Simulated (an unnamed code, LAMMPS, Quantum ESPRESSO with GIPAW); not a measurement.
# 31P and 17O NMR of a model of phosphate glass, part 2 of 3

LAMMPS, the unnamed code and Quantum ESPRESSO with GIPAW; PBE.

So far: Making the glass; DFT relaxation.

**3. Electric field gradients**

Nuclei with spin above ½ feel the field gradient, which sets the width and offset of their lines. It is a ground-state property, so one SCF run gives it.

This step: DFT, PBE, plane waves, PAW, scalar-relativistic, field gradients; PAW set soft_1, on the relaxed atoms.

input.yaml reads:

```yaml
crystal:
  lattice:
    - [7.74154885, -0.19181451, 0.62260434]
    - [-0.19181451, 7.90597874, -0.26149387]
    - [0.62260434, -0.26149387, 9.26231246]
  atoms:
    - { symbol: P, position: [0.93390456, 0.78239302, 0.15882016] }
    - { symbol: P, position: [0.59781248, 0.28736739, 0.10319872] }
[... 25 atom lines left out ...]
    - { symbol: O, position: [0.7835271, 0.23801202, 0.04015087] }
    - { symbol: O, position: [1.0228836, 0.68450391, 0.27943786] }
    - { symbol: O, position: [0.50172582, 0.12529379, 0.46369206] }
    - { symbol: O, position: [0.63743135, 1.04187266, 0.6770861] }
    - { symbol: O, position: [0.1932207, 0.56194863, 0.44845087] }
    - { symbol: O, position: [0.87221846, 0.47639212, 0.47000194] }
  symmetry: { detect: false }
kpoints:
  mp_grid: { grid: [2, 2, 2] }
scf:
  occupations: { method: fixed }
hamiltonian:
  xc: pbe
  pseudopotentials: { kind: paw, frozen_core: stored, paw: { folder: soft_1 } }
output:
  forces: true
  stress: true
  efg: { quadrupole_moments_barn: { Ba: 0.236, O: -0.02558 } }
  write_density: true
  write_potential: true
  elf: true
  volumetric_format: npy
```

Command:

```sh
dft run input.yaml --threads 4 --pin off --max-ram 14336MiB --backend cpu --events-out ev --progress --plain --runs-dir out
```

Output:

```text
[... set-up, SCF cycles and energies left out ...]
--- PAW observables at the nuclei: V_zz in 10²¹ V/m², potentials from the cell's mean, atoms counted from 1 ---
  atom   1  P  V_zz =    +6.294478   η = 0.4599   by run symmetry: not_imposed
            electrostatic potential = -1490.032052 V   contact ρ = none
  atom   2  P  V_zz =    +6.833238   η = 0.4447   by run symmetry: not_imposed
            electrostatic potential = -1490.176388 V   contact ρ = none
  atom   3  P  V_zz =    +5.783264   η = 0.2175   by run symmetry: not_imposed
            electrostatic potential = -1489.888009 V   contact ρ = none
  atom   4  P  V_zz =    +5.939502   η = 0.2146   by run symmetry: not_imposed
            electrostatic potential = -1490.001183 V   contact ρ = none
  atom   5  P  V_zz =    +6.251999   η = 0.1350   by run symmetry: not_imposed
            electrostatic potential = -1490.175644 V   contact ρ = none
  atom   6  P  V_zz =    +5.396119   η = 0.2537   by run symmetry: not_imposed
            electrostatic potential = -1490.323279 V   contact ρ = none
  atom   7  Ba V_zz =    +6.963353   η = 0.5533   by run symmetry: not_imposed   C_q = +39.7361 MHz
            electrostatic potential = -9622.085689 V   contact ρ = none
  atom   8  Ba V_zz =    -9.303397   η = 0.6619   by run symmetry: not_imposed   C_q = -53.0894 MHz
            electrostatic potential = -9621.846884 V   contact ρ = none
  atom   9  Ba V_zz =    -6.860953   η = 0.8246   by run symmetry: not_imposed   C_q = -39.1517 MHz
            electrostatic potential = -9621.771909 V   contact ρ = none
  atom  10  Ba V_zz =    +9.906427   η = 0.9300   by run symmetry: not_imposed   C_q = +56.5306 MHz
            electrostatic potential = -9621.800331 V   contact ρ = none
  atom  11  Ba V_zz =    +9.038124   η = 0.9735   by run symmetry: not_imposed   C_q = +51.5756 MHz
            electrostatic potential = -9621.502523 V   contact ρ = none
  atom  12  Ba V_zz =   -11.072507   η = 0.8276   by run symmetry: not_imposed   C_q = -63.1848 MHz
            electrostatic potential = -9621.739027 V   contact ρ = none
  atom  13  O  V_zz =    +8.736677   η = 0.2781   by run symmetry: not_imposed   C_q = -5.4038 MHz
            electrostatic potential = -622.367532 V   contact ρ = none
  atom  14  O  V_zz =    +8.674484   η = 0.0384   by run symmetry: not_imposed   C_q = -5.3654 MHz
            electrostatic potential = -622.119959 V   contact ρ = none
  atom  15  O  V_zz =    +8.804190   η = 0.1298   by run symmetry: not_imposed   C_q = -5.4456 MHz
            electrostatic potential = -622.064473 V   contact ρ = none
  atom  16  O  V_zz =    +8.771175   η = 0.1880   by run symmetry: not_imposed   C_q = -5.4252 MHz
            electrostatic potential = -621.909312 V   contact ρ = none
  atom  17  O  V_zz =   +12.350681   η = 0.7256   by run symmetry: not_imposed   C_q = -7.6392 MHz
            electrostatic potential = -620.527794 V   contact ρ = none
  atom  18  O  V_zz =    +8.725256   η = 0.2681   by run symmetry: not_imposed   C_q = -5.3968 MHz
            electrostatic potential = -622.044137 V   contact ρ = none
  atom  19  O  V_zz =    +8.785895   η = 0.0658   by run symmetry: not_imposed   C_q = -5.4343 MHz
            electrostatic potential = -622.079397 V   contact ρ = none
  atom  20  O  V_zz =    +8.858378   η = 0.0896   by run symmetry: not_imposed   C_q = -5.4791 MHz
            electrostatic potential = -621.944065 V   contact ρ = none
  atom  21  O  V_zz =   +14.433377   η = 0.2031   by run symmetry: not_imposed   C_q = -8.9274 MHz
            electrostatic potential = -620.529527 V   contact ρ = none
  atom  22  O  V_zz =    +8.537318   η = 0.0164   by run symmetry: not_imposed   C_q = -5.2805 MHz
            electrostatic potential = -621.877627 V   contact ρ = none
  atom  23  O  V_zz =    +8.812754   η = 0.3483   by run symmetry: not_imposed   C_q = -5.4509 MHz
            electrostatic potential = -622.020024 V   contact ρ = none
  atom  24  O  V_zz =    +8.788765   η = 0.1573   by run symmetry: not_imposed   C_q = -5.4360 MHz
            electrostatic potential = -621.800871 V   contact ρ = none
  atom  25  O  V_zz =    +8.687564   η = 0.1987   by run symmetry: not_imposed   C_q = -5.3734 MHz
            electrostatic potential = -622.031204 V   contact ρ = none
  atom  26  O  V_zz =    +8.851377   η = 0.2116   by run symmetry: not_imposed   C_q = -5.4748 MHz
            electrostatic potential = -621.860833 V   contact ρ = none
  atom  27  O  V_zz =    +8.741765   η = 0.3754   by run symmetry: not_imposed   C_q = -5.4070 MHz
            electrostatic potential = -622.142922 V   contact ρ = none
  atom  28  O  V_zz =    +8.907396   η = 0.2963   by run symmetry: not_imposed   C_q = -5.5094 MHz
            electrostatic potential = -622.137593 V   contact ρ = none
  atom  29  O  V_zz =   +14.560160   η = 0.2290   by run symmetry: not_imposed   C_q = -9.0058 MHz
            electrostatic potential = -620.320534 V   contact ρ = none
  atom  30  O  V_zz =    +7.933647   η = 0.1220   by run symmetry: not_imposed   C_q = -4.9071 MHz
            electrostatic potential = -622.071021 V   contact ρ = none
  atom  31  O  V_zz =    +7.938521   η = 0.2798   by run symmetry: not_imposed   C_q = -4.9101 MHz
            electrostatic potential = -622.157818 V   contact ρ = none
  atom  32  O  V_zz =    +8.588186   η = 0.2206   by run symmetry: not_imposed   C_q = -5.3120 MHz
            electrostatic potential = -621.909010 V   contact ρ = none
  atom  33  O  V_zz =    +8.661116   η = 0.1427   by run symmetry: not_imposed   C_q = -5.3571 MHz
            electrostatic potential = -621.729689 V   contact ρ = none
--- Band table (eV; the first three rows and the last of 8) ---
[...]
```

Elapsed: 26 s, on 4 threads of Arm Neoverse V1, shared host; peak memory 2 GiB; 99 s of CPU time.

The largest coupling is 63.2 MHz, on Ba12 (Ba[7]).

ELF in the bc plane at fractional x = 0.487, with atoms of P and Ba and O within 0.2 Å of it. It is the smooth field of the valence electrons, not physical close to the nuclei.

Ten even steps from '0' (0.00) to '9' (0.87), each cell a mean:
```
0243028967964897995000
0000038998830488862000
0000026765400045420000
0000001112321232100000
0000000001333331000000
1100000001111110000001
3210000000000000000012
4421000001111000022224
1232000147887410476641
0144310389989822898871
1688740498227933986883
6988971497006933987874
6856971399669822899842
5988961168999611465311
3799720012454200011100
0244200233100000024542
1000003788631000268996
1001003799862000489997
1255313688751000279984
2798743565310000025641
6986874321000023200101
8965874443200378851002
7998843788621589995001
3787415878843787896100
```
Columns run along b (7.9 Å), rows up along c (9.3 Å). Atoms in or near the plane, at fractional coordinates: P at (0.56, 0.90), P at (0.01, 0.59), Ba at (0.49, 0.52), O at (0.82, 0.54), O at (0.13, 0.11), O at (0.38, 0.98), O at (0.13, 0.46).

Valence density in the bc plane at fractional x = 0.487, with atoms of P and Ba and O within 0.2 Å of it. It is the smooth field of the valence electrons, not physical close to the nuclei.

Values in e/Å³, 13 rows by 16 columns, each cell a mean:
```
0.0 0.1 0.1 0.1 0.4 2.7 4.4 1.9 0.6 0.7 1.9 2.5 1.0 0.2 0.0 0.0
0.0 0.0 0.0 0.0 0.1 0.3 0.5 0.5 0.4 0.3 0.5 0.3 0.1 0.0 0.0 0.0
0.1 0.0 0.0 0.0 0.0 0.0 0.1 0.2 0.4 0.4 0.2 0.1 0.0 0.0 0.0 0.0
0.3 0.2 0.1 0.0 0.0 0.0 0.0 0.1 0.1 0.1 0.1 0.0 0.0 0.0 0.1 0.2
0.5 0.5 0.2 0.1 0.0 0.0 0.2 0.4 0.5 0.3 0.1 0.1 0.2 0.4 0.4 0.5
0.4 1.0 0.8 0.3 0.1 0.2 0.9 1.1 1.1 1.1 0.3 0.3 2.3 4.3 2.0 0.7
1.0 3.7 5.1 1.4 0.2 0.3 1.1 1.0 1.0 1.1 0.3 0.3 2.1 3.6 1.3 0.5
0.5 2.2 2.8 0.8 0.1 0.1 0.4 0.7 0.7 0.3 0.1 0.1 0.2 0.3 0.2 0.1
0.1 0.1 0.1 0.1 0.1 0.1 0.3 0.2 0.1 0.0 0.0 0.0 0.1 0.3 0.3 0.2
0.1 0.1 0.1 0.1 0.1 0.4 0.8 0.4 0.1 0.0 0.0 0.0 0.2 0.6 0.7 0.3
0.3 1.0 1.5 0.7 0.3 0.4 0.4 0.2 0.1 0.0 0.0 0.0 0.1 0.3 0.3 0.2
0.7 4.1 5.9 2.0 0.6 0.4 0.3 0.2 0.1 0.1 0.3 0.5 0.3 0.1 0.1 0.1
0.3 1.1 1.3 0.5 0.5 1.9 3.4 1.3 0.3 0.4 2.0 4.4 1.8 0.3 0.0 0.1
```
Columns run along b (7.9 Å), rows up along c (9.3 Å). Atoms in or near the plane, at fractional coordinates: P at (0.56, 0.90), P at (0.01, 0.59), Ba at (0.49, 0.52), O at (0.82, 0.54), O at (0.13, 0.11), O at (0.38, 0.98), O at (0.13, 0.46).

**4. Ground state in pw.x**

gipaw.x reads the ground state of pw.x, so the SCF is repeated there with files that carry the core reconstruction and a tight threshold. One k-point at (¼, ¼, ¼) stands for the zone, which converges faster than Γ at the same cost.

A patched development version of Quantum ESPRESSO. The PAW files were made with ld1.x from the pslibrary 1.0.0 recipes, with GIPAW reconstruction switched on.

scf.in reads:

```
&control
  calculation = 'scf'
  prefix = 'x'
  outdir = './tmp/'
  pseudo_dir = './'
/
&system
  ibrav = 0
  nat = 33
  ntyp = 3
  ecutwfc = 50
  ecutrho = 330
  nbnd = 108
  nosym = .true.
/
&electrons
  conv_thr = 1.0d-09
  mixing_beta = 0.7
  electron_maxstep = 100
/
ATOMIC_SPECIES
  P 30.974 P.pbe-n-kjpaw_psl.1.0.0-gipaw.UPF
  Ba 137.327 Ba.pbe-spn-kjpaw_psl.1.0.0-gipaw.UPF
  O 15.999 O.pbe-n-kjpaw_psl.1.0.0-gipaw.UPF
CELL_PARAMETERS angstrom
  7.74154885 -0.19181451 0.62260434
  -0.19181451 7.90597874 -0.26149387
  0.62260434 -0.26149387 9.26231246
ATOMIC_POSITIONS crystal
  P 0.93390456 0.78239302 0.15882016
  P 0.59781248 0.28736739 0.10319872
  P 0.04103260 0.51257973 0.36379052
  P 0.48365218 0.55501270 0.89621652
  P 0.10710881 0.03992062 0.66158578
  P 0.48656312 1.00545635 0.59059850
  Ba 0.71585714 -0.07115486 -0.08865015
  Ba 0.35564862 0.86749117 0.27687751
  Ba 0.00009331 0.54738941 0.74125086
  Ba 0.85057264 0.12668389 0.37517725
  Ba 1.17669621 0.22088149 0.99563004
  Ba 0.51151589 0.49055315 0.51764706
  O 0.58393109 0.39849046 0.24232635
  O 0.46226853 0.82052826 0.53518115
  O 0.45216915 0.70330324 0.00868156
  O 0.07542692 0.36605224 0.24950907
  O 0.30964178 0.05320211 0.70310378
  O 0.75221865 0.83656939 0.22949221
  O 0.02151951 -0.11621943 0.73733216
  O 0.47413983 0.12508204 0.10730726
  O 0.51200546 0.38403657 -0.02130072
  O 0.64750214 0.58742451 0.78383600
  O 0.11500150 0.02778467 0.49612602
  O 1.05846715 0.94371389 1.14539583
  O 0.03365423 0.20471762 0.73761910
  O 0.32555099 0.49599230 0.81936174
  O 0.93520149 0.67408794 1.01833304
  O 0.78352710 0.23801202 0.04015087
  O 1.02288360 0.68450391 0.27943786
  O 0.50172582 0.12529379 0.46369206
  O 0.63743135 1.04187266 0.67708610
  O 0.19322070 0.56194863 0.44845087
  O 0.87221846 0.47639212 0.47000194
K_POINTS crystal
  1
  0.25 0.25 0.25 1
```

Command:

```sh
mpirun -np 4 pw.x -in scf.in > scf.out
```

Output:

```text
[...]
as large as its charge; the limit is 4.5
     Functions over the limit replaced by smooth ones with the moment of the charge, as mend_augmentation asks: 4
     This moves results (see INPUT_PW). Waves and levels in the save fit builds from 8.0dev_s219 on

     bravais-lattice index     =            0
     lattice parameter (alat)  =      14.6811  a.u.
     unit-cell volume          =    3799.4680 (a.u.)^3
     number of atoms/cell      =           33
     number of atomic types    =            3
     number of electrons       =       216.00
     number of Kohn-Sham states=          108
     kinetic-energy cutoff     =      50.0000  Ry
     charge density cutoff     =     330.0000  Ry
     scf convergence threshold =      1.0E-09
     mixing beta               =       0.7000
     number of iterations used =            8  plain     mixing
     Exchange-correlation= SLA-PW-PBX-PBC
                           (   1   4   3   4   0   0   0)
[...]
P                 5.00    30.97400     P ( 1.00)
     Ba               10.00   137.32700     Ba( 1.00)
     O                 6.00    15.99900     O ( 1.00)

     No symmetry found
[...]
number of k points=     1
[...]
Dense  grid:   384627 G-vectors     FFT dimensions: (  90,  90, 108)

     Smooth grid:   181459 G-vectors     FFT dimensions: (  72,  72,  80)

     Check: negative core charge=   -0.000003

     Initial potential from superposition of free atoms

     starting charge     215.8971, renormalised to     216.0000
     Starting wfcs are  138 randomized atomic wfcs

     Self-consistent Calculation

     iteration #  1     ecut=    50.00 Ry     beta= 0.70
     Davidson diagonalization with overlap
     ethr =  1.00E-02,  avg # of iterations =  2.0

     total energy              =   -3819.74439941 Ry
     estimated scf accuracy    <      12.40461295 Ry

     iteration #  2     ecut=    50.00 Ry     beta= 0.70
     Davidson diagonalization with overlap
     ethr =  5.74E-03,  avg # of iterations =  7.0

     total energy              =   -3826.66267898 Ry
     estimated scf accuracy    <      14.31894890 Ry

     iteration #  3     ecut=    50.00 Ry     beta= 0.70
     Davidson diagonalization with overlap
     ethr =  5.74E-03,  avg # of iterations =  2.0

     total energy              =   -3825.82486571 Ry
     estimated scf accuracy    <       3.86151375 Ry

     iteration #  4     ecut=    50.00 Ry     beta= 0.70
     Davidson diagonalization with overlap
     ethr =  1.79E-03,  avg # of iterations =  5.0

     total energy              =   -3828.69696330 Ry
     estimated scf accuracy    <       1.02921576 Ry

     iteration #  5     ecut=    50.00 Ry     beta= 0.70
     Davidson diagonalization with overlap
     ethr =  4.76E-04,  avg # of iterations =  2.0

     total energy              =   -3828.36363043 Ry
     estimated scf accuracy    <       0.49570315 Ry

     iteration #  6     ecut=    50.00 Ry     beta= 0.70
     Davidson diagonalization with overlap
     ethr =  2.29E-04,  avg # of iterations =  9.0

     total energy              =   -3828.68609583 Ry
     estimated scf accuracy    <       1.67007914 Ry

[...]
total energy              =   -3828.72846702 Ry
[...]
iteration # 35     ecut=    50.00 Ry     beta= 0.70
     Davidson diagonalization with overlap
     ethr =  1.52E-11,  avg # of iterations =  5.0

     total energy              =   -3828.72846703 Ry
     estimated scf accuracy    <          8.8E-09 Ry

     iteration # 36     ecut=    50.00 Ry     beta= 0.70
     Davidson diagonalization with overlap
     ethr =  4.09E-12,  avg # of iterations =  5.0

     total energy              =   -3828.72846703 Ry
     estimated scf accuracy    <          2.8E-09 Ry

     iteration # 37     ecut=    50.00 Ry     beta= 0.70
     Davidson diagonalization with overlap
     ethr =  1.27E-12,  avg # of iterations =  5.0

     End of self-consistent calculation
     [one-electron energies left out]

!    total energy              =   -3828.72846703 Ry
     total all-electron energy =   -104897.051622 Ry
     estimated scf accuracy    <          2.0E-10 Ry

     The total energy is the sum of the following terms:
     one-electron contribution =    -422.56096361 Ry
     hartree contribution      =     336.12363885 Ry
     xc contribution           =    -307.95408455 Ry
     ewald contribution        =    -731.57062951 Ry
     one-center paw contrib.   =   -2702.76642822 Ry

     convergence has been achieved in  37 iterations
[...]
JOB DONE.
```

(Continued in part 3 of 3.)

[Banner, clock, file and message-heading lines were taken out of the pw.x and gipaw.x logs.]

[Logs are printed without paths, hosts, clocks, repeated set-up lines and the standing remarks that a program may print on its own settings, such as how far it seeks lower states.]

[Hosts, paths, dates, database ids (printed as entryN), source tags and the programs' standing remarks are cut or masked in the printed files.]

[Where a shifted k mesh is named, it is that of the shielding runs; field gradients and relaxations by the unnamed code can have run on the unshifted mesh.]

[This study's Quantum ESPRESSO runs used a patched development version (8.0dev).]
